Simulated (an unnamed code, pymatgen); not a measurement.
# Indexing a powder pattern

A single-phase powder gives the lines below with neutrons of λ = 2.52 Å (absorption by B left out). It contains Lu, Al and B. Its calculated density is 6.54 g/cm³.

The pattern is calculated, not measured: kinematic powder neutron diffraction, constant wavelength, bound coherent scattering lengths of natural elements, Lorentz factor 1/(sin² θ cos θ), nuclear scattering alone (pymatgen; isotropic B of 0.23 Å² (Lu), 0.49 Å² (Al) and 0.49 Å² (B)). Listed are lines of intensity 0.1 or more between 5° and 150°.

2θ in degrees (relative intensity): 31.199 (4.7), 43.125 (1.4), 57.856 (24), 63.856 (34), 65.070 (3.1), 67.206 (100), 86.326 (71), 92.662 (13), 94.619 (3.6), 97.924 (66), 101.891 (0.7), 107.554 (3.7), 119.689 (41), 120.958 (7.8), 140.314 (6.5)

Q: What are the crystal system, the lattice parameters and the possible space groups?

A cell with tetragonal axes accounts for every line: 1/d² = (h² + k²)/a² + l²/c². Least squares over the listed lines gives 1/a² = 0.073689 and 1/c² = 0.011387 Å⁻².

| 2θ (°) | 1/d² obs | hkl | 1/d² calc |
| --- | --- | --- | --- |
| 31.199 | 0.04555 | 002 | 0.04555 |
| 43.125 | 0.08508 | 101 | 0.08508 |
| 57.856 | 0.14738 | 110 | 0.14738 |
| 63.856 | 0.17617 | 103 | 0.17617 |
| 65.070 | 0.18219 | 004 | 0.18219 |
| 67.206 | 0.19293 | 112 | 0.19293 |
| 86.326 | 0.29476 | 200 | 0.29476 |
| 92.662 | 0.32957 | 114 | 0.32957 |
| 94.619 | 0.34030 | 202 | 0.34031 |
| 97.924 | 0.35836 | 105 | 0.35836 |
| 101.891 | 0.37983 | 211 | 0.37983 |
| 107.554 | 0.40993 | 006 | 0.40993 |
| 119.689 | 0.47093 | 213 | 0.47093 |
| 120.958 | 0.47695 | 204 | 0.47695 |
| 140.314 | 0.55731 | 116 | 0.55731 |

Cell: a = 3.6838 Å, c = 9.3713 Å; volume 127.2 Å³.

All indices obey h+k+l=2n, so the lattice is body-centred (I). The space group sets no further condition on zones or rows. Absences alone leave I4, I-4, I4/m, I422, I4mm, I-4m2, I-42m and I4/mmm; intensities must choose among them.

The cell's mass is ρV/1.6605 = 501 u, which 2 × LuAl2B2 (250.55 u each) matches.

The structure behind the pattern is LuAl₂B₂ in I4/mmm (no. 139):

```csv
site,atom,x,y,z
2a,Lu,0,0,0
4d,Al,1/2,0,1/4
4e,B,1/2,1/2,0.0971
```

A made-up structure: cell and coordinates come from a PBE relaxation of a made-up starting structure.

Run times and hardware (LuAl2B2), all on 4 threads of Arm Neoverse V1, shared host:

| program | run | level | atoms | k-mesh | cutoff | wall time |
| --- | --- | --- | --- | --- | --- | --- |
| pymatgen | neutron powder pattern | – | – | – | – | 1.4 s |
| unnamed code | cell relaxation | PBE | 5 | 10×10×10 | 420 eV | 22 s |

[Logs are printed without paths, hosts, clocks, repeated set-up lines and the standing remarks that a program may print on its own settings, such as how far it seeks lower states.]

[A formula made up here can match a known compound.]
